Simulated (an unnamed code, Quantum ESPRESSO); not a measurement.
# STM maps of InP(110), 5 layers, part 4 of 5

Aim: filled- and empty-state images of InP(110), 5 layers in the Tersoff-Hamann picture.

Quantum ESPRESSO 7.5; plane-wave DFT, PBE, GBRV ultrasoft pseudopotentials; geometry and cross-check by the unnamed code with PAW datasets.

So far. Step 2 (Geometry from the unnamed code): The relaxation lowers the energy by 119 meV an atom. Held were the atoms numbered 5 and 6; the forces quoted are those on the free ones. Step 4 (Electrostatic potential): The vacuum is flat to 0.1 meV/Å, so its level is well defined. Inside the slab the curve depends on the local part of the pseudopotentials; only the vacuum level has a meaning of its own.

### Step 9. Cross-check with the unnamed code

A second code with its own PAW datasets, on the same atoms.

Level of this step: plane-wave DFT, PBE, unnamed-code PAW (unnamed code).

Input file input.yaml:

```yaml
crystal:
  lattice:
    - [5.96, 0.0, 0.0]
    - [0.0, 4.2143564159, 0.0]
    - [0.0, 0.0, 24.4287128317]
  atoms:
    - { symbol: In, position: [0.0654430644, 0.0, 0.345447476] }
    - { symbol: P, position: [0.2759744237, 0.5, 0.3185941081] }
    - { symbol: In, position: [0.4929978276, 0.5, 0.4108048226] }
    - { symbol: P, position: [0.7439197811, 0.0, 0.4141887893] }
    - { symbol: In, position: [0.0, 0.0, 0.5] }
    - { symbol: P, position: [0.25, 0.5, 0.5] }
    - { symbol: In, position: [0.4929978276, 0.5, 0.5891951774] }
    - { symbol: P, position: [0.7439197811, 0.0, 0.5858112107] }
    - { symbol: In, position: [0.0654430644, 0.0, 0.654552524] }
    - { symbol: P, position: [0.2759744237, 0.5, 0.6814058919] }
kpoints:
  mp_grid: { grid: [8, 12, 1] }
hamiltonian:
  xc: pbe
scf:
  occupations: { method: fermi_dirac, width: 0.05 }
  convergence: { dr2_threshold: 1.0e-08 }
output:
  band_densities:
    - { e_range: [-2.0, 0.0] }
    - { e_range: [0.0, 2.0] }
    - { e_range: [-1.0, 0.0] }
  write_potential: true
  write_density: true
  volumetric_format: npy
```

Run with:

```
dft run input.yaml --threads 4 --pin off --max-ram 8192MiB --backend cpu --events-out ev --progress --plain --runs-dir out
```

Numbers of over 12 decimals in the logs are rounded to 6 here.

Output:

```text
[...]
Crystal: 10 atoms, lattice volume = 613.590 Å³
Basis set: ecut = 420 eV, 11905 PW (Γ)
Bands: 55, of which v1, the nominal top of the filled ones, is band 45 counted from 1 (44 counted from 0)
Symmetry: 4 space group operations
[...]
k-points: 35 of 96 (time reversal used)
[...]
SCF iter   1: F=—  HF=-31768.193095 eV  |F-HF|=—  |Δ(HF+E_count)|=         —  Δρ=1.74e-3  dr2=6.65e-2  ethr=1.77e-3  ⟨swp⟩=11.5  Hψ=10409  notcnv=0  defer=5
[...]
SCF iter   9: F=-31768.188749 eV  HF=-31768.188749 eV  |F-HF|=2.70e-9  |Δ(HF+E_count)|=   3.46e-8  Δρ=5.21e-7  dr2=2.02e-9  ethr=1.11e-11  ⟨swp⟩=12.9  Hψ=6691  notcnv=0
SCF 1 converged in 9 iterations: F = -31768.188749 eV  dr2 = 2.02e-9
[...]
NSCF: frozen V_eff on 4 k-points
[...]
SCF converged after 9 iterations
Free energy (F): -31768.188749 eV
[...]
Internal energy: -31768.188748 eV  (E = F + TS)
E sigma→0 (E₀):  -31768.188749 eV
Entropy (-TS):   -0.000001 eV (-0.000 meV/atom)
Fermi energy:    0.306817 eV
[...]
--- Band table (eV; the first three rows and the last of 35) ---
  k-point 0: bands = [... 41 lower, -0.5927, -0.5503, -0.4774, -0.2344, 0.8373, 1.7173, 1.7239, 2.1331, ... 6 higher]
  k-point 1: bands = [... 41 lower, -0.8023, -0.7192, -0.5443, -0.4543, 1.1748, 1.9085, 1.9709, 2.3502, ... 6 higher]
  k-point 2: bands = [... 41 lower, -1.2584, -1.0994, -0.6661, -0.5550, 1.6181, 2.0350, 2.2910, 2.5305, ... 6 higher]
  k-point 34: bands = [... 41 lower, -1.6691, -1.3226, -0.8387, -0.7207, 1.0736, 2.0451, 2.1052, 2.8449, ... 6 higher]
--- Band densities, each state counted as filled ---
  window                                       electrons  max residual (eV)  cut levels
  e_range: [-2, 0]                             10.479167             1.2e-5           0
  e_range: [0, 2]                               6.479167             3.5e-4           0
  e_range: [-1, 0]                              1.750000             9.7e-6           0
```

The job ended after 38 s (4 threads of Arm Neoverse V2, shared host; peak memory 1.7 GiB; 2.5 min of CPU time).

This step gave:

* free energy: -31768.1887 eV
* Fermi energy: 0.3068 eV
* gap by band count: 1.072 eV
* corrugation, -2 to 0 eV, current set at 3.5 Å: 1.165 Å
* decay constant κ of the states from -2 to 0 eV (the density falls as exp(−2κz)): 1.334 Å⁻¹
* apparent barrier height (κ/0.512)², -2 to 0 eV: 6.777 eV
* corrugation, 0 to 2 eV, current set at 2.5 Å: 0.9407 Å
* corrugation, 0 to 2 eV, current set at 3.5 Å: 0.5578 Å
* decay constant κ of the states from 0 to 2 eV (the density falls as exp(−2κz)): 0.9876 Å⁻¹
* apparent barrier height (κ/0.512)², 0 to 2 eV: 3.716 eV
* corrugation, -1 to 0 eV, current set at 3.5 Å: 1.155 Å
* decay constant κ of the states from -1 to 0 eV (the density falls as exp(−2κz)): 1.251 Å⁻¹
* apparent barrier height (κ/0.512)², -1 to 0 eV: 5.959 eV

Tip height over the top atom over a1 and a2. Window -2 to 0 eV about the Fermi level; constant current, set by the mean density at 3.5 Å.

Values in Å, 12 rows by 16 columns, each cell a mean:
```
3.23 3.34 3.42 3.48 3.51 3.50 3.46 3.38 3.26 3.12 2.93 2.78 2.74 2.81 2.96 3.10
3.30 3.41 3.50 3.56 3.59 3.59 3.55 3.48 3.36 3.21 3.02 2.86 2.79 2.85 3.00 3.15
3.38 3.50 3.60 3.67 3.70 3.70 3.66 3.59 3.47 3.33 3.14 2.96 2.86 2.91 3.06 3.22
3.45 3.58 3.68 3.75 3.78 3.78 3.75 3.68 3.56 3.42 3.23 3.04 2.92 2.96 3.12 3.29
3.50 3.63 3.74 3.81 3.84 3.84 3.81 3.74 3.63 3.48 3.29 3.10 2.97 3.01 3.16 3.33
3.53 3.66 3.76 3.83 3.87 3.87 3.83 3.76 3.65 3.51 3.32 3.13 2.99 3.02 3.18 3.35
3.52 3.65 3.76 3.82 3.86 3.86 3.83 3.76 3.64 3.50 3.31 3.12 2.99 3.02 3.18 3.35
3.49 3.62 3.72 3.79 3.82 3.82 3.79 3.72 3.61 3.46 3.27 3.08 2.96 2.99 3.15 3.32
3.42 3.55 3.65 3.72 3.75 3.75 3.71 3.64 3.53 3.38 3.19 3.01 2.90 2.94 3.10 3.26
3.35 3.47 3.56 3.63 3.66 3.66 3.62 3.55 3.43 3.28 3.09 2.92 2.83 2.89 3.04 3.20
3.27 3.37 3.47 3.52 3.55 3.55 3.51 3.43 3.31 3.17 2.98 2.82 2.76 2.83 2.98 3.13
3.22 3.32 3.41 3.46 3.49 3.48 3.44 3.36 3.24 3.10 2.91 2.77 2.73 2.81 2.95 3.09
```
Columns: a1 from 0 to 0.975; rows upwards: a2 from 0 to 0.967.

Tip height over the top atom over a1 and a2. Window 0 to 2 eV about the Fermi level; constant current, set by the mean density at 2.5 Å.

Ten even steps from '_' (1.92 Å) to '@' (2.86 Å), each cell a mean:
```
@@@@@@@@%%%%##****++==--::::....____..::--==++**##%%%%@@@@@@
@@@@@@@@%%%%##****++==----::....____..::--==++**##%%%%@@@@@@
@@@@@@%%%%%%##****++====--::::........::--==++**####%%%%@@@@
@@@@%%%%%%####****++++==----::..........::--==++**##%%%%%%@@
%%%%%%%%%%####******++++==----::........::--==++****##%%%%%%
%%%%%%##########******++====--::..........::--==++****######
##################****++++==--::::........::::--==++****####
****################****++====--::..______..::--====++++****
********############****++++==--::..________..::----==++++++
++******##############****++==--::..________....::----====++
++++******############****++==--::..__________..::----====++
++******##############****++==--::..__________..::----====++
********##############**++++==--::..________..::----====++++
******##############****++++==--::..______..::::--==++++****
##################******++==--::::..____..::::--==++++****##
################******++++==--::..........::--==++****######
%%%%%%%%########****++++==----::........::--==++****####%%%%
@@@@%%%%%%####****++++====--::..........::--==++**####%%%%%%
@@@@@@%%%%%%##****++====--::::........::::==++**####%%%%@@@@
@@@@@@@@%%%%##****++==----::....__....::--==++**##%%%%@@@@@@
@@@@@@@@%%%%##****++==--::::....____..::--==++**##%%%%@@@@@@
@@@@@@@@%%%%##****++==--::::..______..::--==++**##%%%%@@@@@@
```
Columns: a1 from 0 to 0.975; rows upwards: a2 from 0 to 0.967.

### Step 10. Ground state, with mixing_mode = plain, mixing_beta = 0.2 and electron_maxstep = 60

A sensitivity test on the input.

Level of this step: plane-wave DFT, PBE, GBRV ultrasoft pseudopotentials (Quantum ESPRESSO 7.5).

Input file scf.w0.in:

```
&control
  prefix = 'scf.w0'
  outdir = './out'
  pseudo_dir = './pseudo'
  calculation = 'scf'
  tprnfor = .true.
/
&system
  ibrav = 0
  nat = 10
  ntyp = 2
  ecutwfc = 40
  ecutrho = 200
  occupations = 'smearing'
  smearing = 'gaussian'
  degauss = 0.01
/
&electrons
  conv_thr = 1e-07
  mixing_beta = 0.2
  electron_maxstep = 60
  mixing_mode = 'plain'
/
ATOMIC_SPECIES
  In  114.8180  in_pbe_v1.4.uspp.F.UPF
  P   30.9738  p_pbe_v1.5.uspp.F.UPF
CELL_PARAMETERS angstrom
  5.96000000000000 0.00000000000000 0.00000000000000
  0.00000000000000 4.21435641590000 0.00000000000000
  0.00000000000000 0.00000000000000 24.42871283170000
ATOMIC_POSITIONS crystal
  In  0.065443064415 0.000000000000 0.345447476019
  P   0.275974423654 0.500000000000 0.318594108099
  In  0.492997827597 0.500000000000 0.410804822619
  P   0.743919781131 -0.000000000000 0.414188789295
  In  0.000000000000 0.000000000000 0.500000000000
  P   0.250000000000 0.500000000000 0.500000000000
  In  0.492997827597 0.500000000000 0.589195177381
  P   0.743919781131 0.000000000000 0.585811210705
  In  0.065443064415 -0.000000000000 0.654552523981
  P   0.275974423654 0.500000000000 0.681405891901
K_POINTS automatic
  4 6 1 0 0 0
```

Run with:

```
OMP_NUM_THREADS=1 mpirun -n 4 pw.x -nk 2 -in scf.w0.in > scf.w0.out
```

Output:

```text
[banner, memory and clock lines left out]
Program PWSCF v.7.5 starts
[citation notice left out]

[...]
Message from routine setup:
[...]
bravais-lattice index     =            0
     lattice parameter (alat)  =      11.2628  a.u.
     unit-cell volume          =    4140.7090 (a.u.)^3
     number of atoms/cell      =           10
     number of atomic types    =            2
     number of electrons       =        90.00
     number of Kohn-Sham states=           54
     kinetic-energy cutoff     =      40.0000  Ry
     charge density cutoff     =     200.0000  Ry
     scf convergence threshold =      1.0E-07
     mixing beta               =       0.2000
     number of iterations used =            8  plain     mixing
     Exchange-correlation=  SLA  PW   PBX  PBC
                           (   1   4   3   4   0   0   0)

[...]
PseudoPot. # 1 for In read from file:
     ./pseudo/in_pbe_v1.4.uspp.F.UPF
     Pseudo is Ultrasoft + core correction, Zval = 13.0
     Generated by new atomic code, or converted to UPF format
     Using radial grid of  889 points,  6 beta functions with:
                l(1) =   0
                l(2) =   0
                l(3) =   1
                l(4) =   1
                l(5) =   2
                l(6) =   2
     Q(r) pseudized with  6 coefficients,  rinner =    1.400   1.400   1.400
                                                       1.400   1.400

     PseudoPot. # 2 for P  read from file:
     ./pseudo/p_pbe_v1.5.uspp.F.UPF
     Pseudo is Ultrasoft + core correction, Zval =  5.0
     Generated by new atomic code, or converted to UPF format
     Using radial grid of  903 points,  6 beta functions with:
                l(1) =   0
                l(2) =   0
                l(3) =   1
                l(4) =   1
                l(5) =   2
                l(6) =   2
     Q(r) pseudized with  8 coefficients,  rinner =    1.300   1.300   1.300
                                                       1.300   1.300

     atomic species   valence    mass     pseudopotential
     In               13.00   114.81800     In( 1.00)
     P                 5.00    30.97380     P ( 1.00)

      4 Sym. Ops. (no inversion) found

[...]
number of k points=    12  Gaussian smearing, width (Ry)=  0.0100
[...]
Dense  grid:   197543 G-vectors     FFT dimensions: (  54,  36, 216)

     Smooth grid:   141393 G-vectors     FFT dimensions: (  45,  36, 192)

     Initial potential from superposition of free atoms

     starting charge      82.4992, renormalised to      90.0000

     negative rho (up, down):  6.833E-04 0.000E+00
     Starting wfcs are   65 randomized atomic wfcs

     Self-consistent Calculation

     iteration #  1     ecut=    40.00 Ry     beta= 0.20
     Davidson diagonalization with overlap
     ethr =  1.00E-02,  avg # of iterations =  3.5

     negative rho (up, down):  5.294E-04 0.000E+00

     total energy              =    -745.18965310 Ry
     estimated scf accuracy    <      12.30660643 Ry

     iteration #  2     ecut=    40.00 Ry     beta= 0.20
[...]
negative rho (up, down):  5.646E-04 0.000E+00

[...]
total energy              =    -744.49381405 Ry
     estimated scf accuracy    <       2.74999679 Ry

     iteration #  3     ecut=    40.00 Ry     beta= 0.20
[...]
negative rho (up, down):  4.839E-04 0.000E+00

[...]
total energy              =    -745.01329544 Ry
     estimated scf accuracy    <       0.15847762 Ry

     iteration #  4     ecut=    40.00 Ry     beta= 0.20
[...]
negative rho (up, down):  1.007E-03 0.000E+00

[...]
total energy              =    -744.99745500 Ry
     estimated scf accuracy    <       0.07695913 Ry

     iteration #  5     ecut=    40.00 Ry     beta= 0.20
[...]
negative rho (up, down):  7.302E-04 0.000E+00

[...]
total energy              =    -745.00647676 Ry
     estimated scf accuracy    <       0.01044897 Ry

     iteration #  6     ecut=    40.00 Ry     beta= 0.20
[...]
negative rho (up, down):  9.495E-04 0.000E+00

[...]
total energy              =    -745.00634784 Ry
     estimated scf accuracy    <       0.00459671 Ry

[...]
iteration # 10     ecut=    40.00 Ry     beta= 0.20
[...]
negative rho (up, down):  5.341E-04 0.000E+00

[...]
total energy              =    -745.00664142 Ry
     estimated scf accuracy    <       0.00000560 Ry

     iteration # 11     ecut=    40.00 Ry     beta= 0.20
[...]
negative rho (up, down):  4.865E-04 0.000E+00

[...]
total energy              =    -745.00664430 Ry
     estimated scf accuracy    <       0.00000122 Ry

     iteration # 12     ecut=    40.00 Ry     beta= 0.20
[...]
negative rho (up, down):  4.542E-04 0.000E+00

[...]
total energy              =    -745.00664582 Ry
     estimated scf accuracy    <       0.00000032 Ry

     iteration # 13     ecut=    40.00 Ry     beta= 0.20
[...]
negative rho (up, down):  3.941E-04 0.000E+00

[...]
End of self-consistent calculation

          k = 0.0000 0.0000 0.0000 ( 17623 PWs)   bands (ev):

   -14.5110 -14.5071 -14.4511 -14.4202 -14.3621 -14.3593 -14.3530 -14.3521
   -14.3266 -14.2936 -14.2936 -14.2920 -14.2552 -14.2475 -14.2288 -14.1901
   -14.1854 -14.1756 -14.1709 -14.1700 -14.1601 -14.1124 -14.1020 -14.0977
   -14.0909 -11.1483 -10.5354  -9.7060  -9.2489  -9.1554  -5.5918  -5.0419
    -4.1925  -3.5548  -2.6860  -2.6158  -2.1868  -2.1023  -1.7361  -1.6735
    -1.0329  -0.5907  -0.5486  -0.4721  -0.2275   0.8275   1.7182   1.7227
     2.1294   2.2183   2.6554   3.1957   3.7095   3.9757

          k = 0.0000 0.2357 0.0000 ( 17648 PWs)   bands (ev):

   -14.5087 -14.5031 -14.4447 -14.4203 -14.3721 -14.3660 -14.3580 -14.3568
   -14.3310 -14.3095 -14.2983 -14.2754 -14.2521 -14.2380 -14.2171 -14.1880
   -14.1880 -14.1784 -14.1767 -14.1619 -14.1526 -14.1091 -14.1015 -14.0990
   -14.0956 -10.9596 -10.3640  -9.5567  -9.1463  -9.1119  -5.5659  -5.1030
    -4.3364  -3.6174  -2.8401  -2.6867  -2.6847  -2.3486  -2.2717  -1.7144
    -1.6957  -1.2573  -1.0982  -0.6646  -0.5544   1.6107   2.0321   2.2844
     2.5298   2.7947   3.2131   3.2275   3.4192   3.6061

[...]
the Fermi energy is     0.3004 ev

!    total energy              =    -745.00664847 Ry
     estimated scf accuracy    <       0.00000003 Ry
     smearing contrib. (-TS)   =      -0.00000000 Ry
     internal energy E=F+TS    =    -745.00664847 Ry

     The total energy is F=E-TS. E is the sum of the following terms:
     one-electron contribution =   -3338.32781195 Ry
     hartree contribution      =    1707.07123555 Ry
     xc contribution           =    -218.27428693 Ry
     ewald contribution        =    1104.52421486 Ry

     convergence has been achieved in  13 iterations

     negative rho (up, down):  3.941E-04 0.000E+00

     Forces acting on atoms (cartesian axes, Ry/au):

     atom    1 type  1   force =     0.00016320    0.00000000    0.00012121
     atom    2 type  2   force =    -0.00019069    0.00000000    0.00044047
     atom    3 type  1   force =    -0.00012477    0.00000000   -0.00009385
     atom    4 type  2   force =     0.00017314    0.00000000    0.00001256
     atom    5 type  1   force =    -0.00508066    0.00000000    0.00000000
     atom    6 type  2   force =     0.00503889    0.00000000    0.00000000
     atom    7 type  1   force =    -0.00012477    0.00000000    0.00009385
     atom    8 type  2   force =     0.00017314    0.00000000   -0.00001256
     atom    9 type  1   force =     0.00016320    0.00000000   -0.00012121
     atom   10 type  2   force =    -0.00019069    0.00000000   -0.00044047

     Total force =     0.007201     Total SCF correction =     0.000696

[...]
```

Beside the run it was changed from:

```tsv
quantity	this run	unchanged run	difference
free energy (eV)	-10136.33	-10136.33	-5.4e-7
SCF iterations	13	16
```

The free energy moves by -5.4e-05 meV an atom.

(Part 4 of 5 ends here.)

[Logs are printed without paths, hosts, clocks, repeated set-up lines and the standing remarks that a program may print on its own settings, such as how far it seeks lower states.]

[Hosts, paths, dates, database ids (printed as entryN), source tags and the programs' standing remarks are cut or masked in the printed files.]

[Maps of the electrostatic potential energy from the unnamed code leave out the sawtooth potential of an applied field or a dipole correction, so their vacuum need not be flat; planar profiles and work functions include it.]
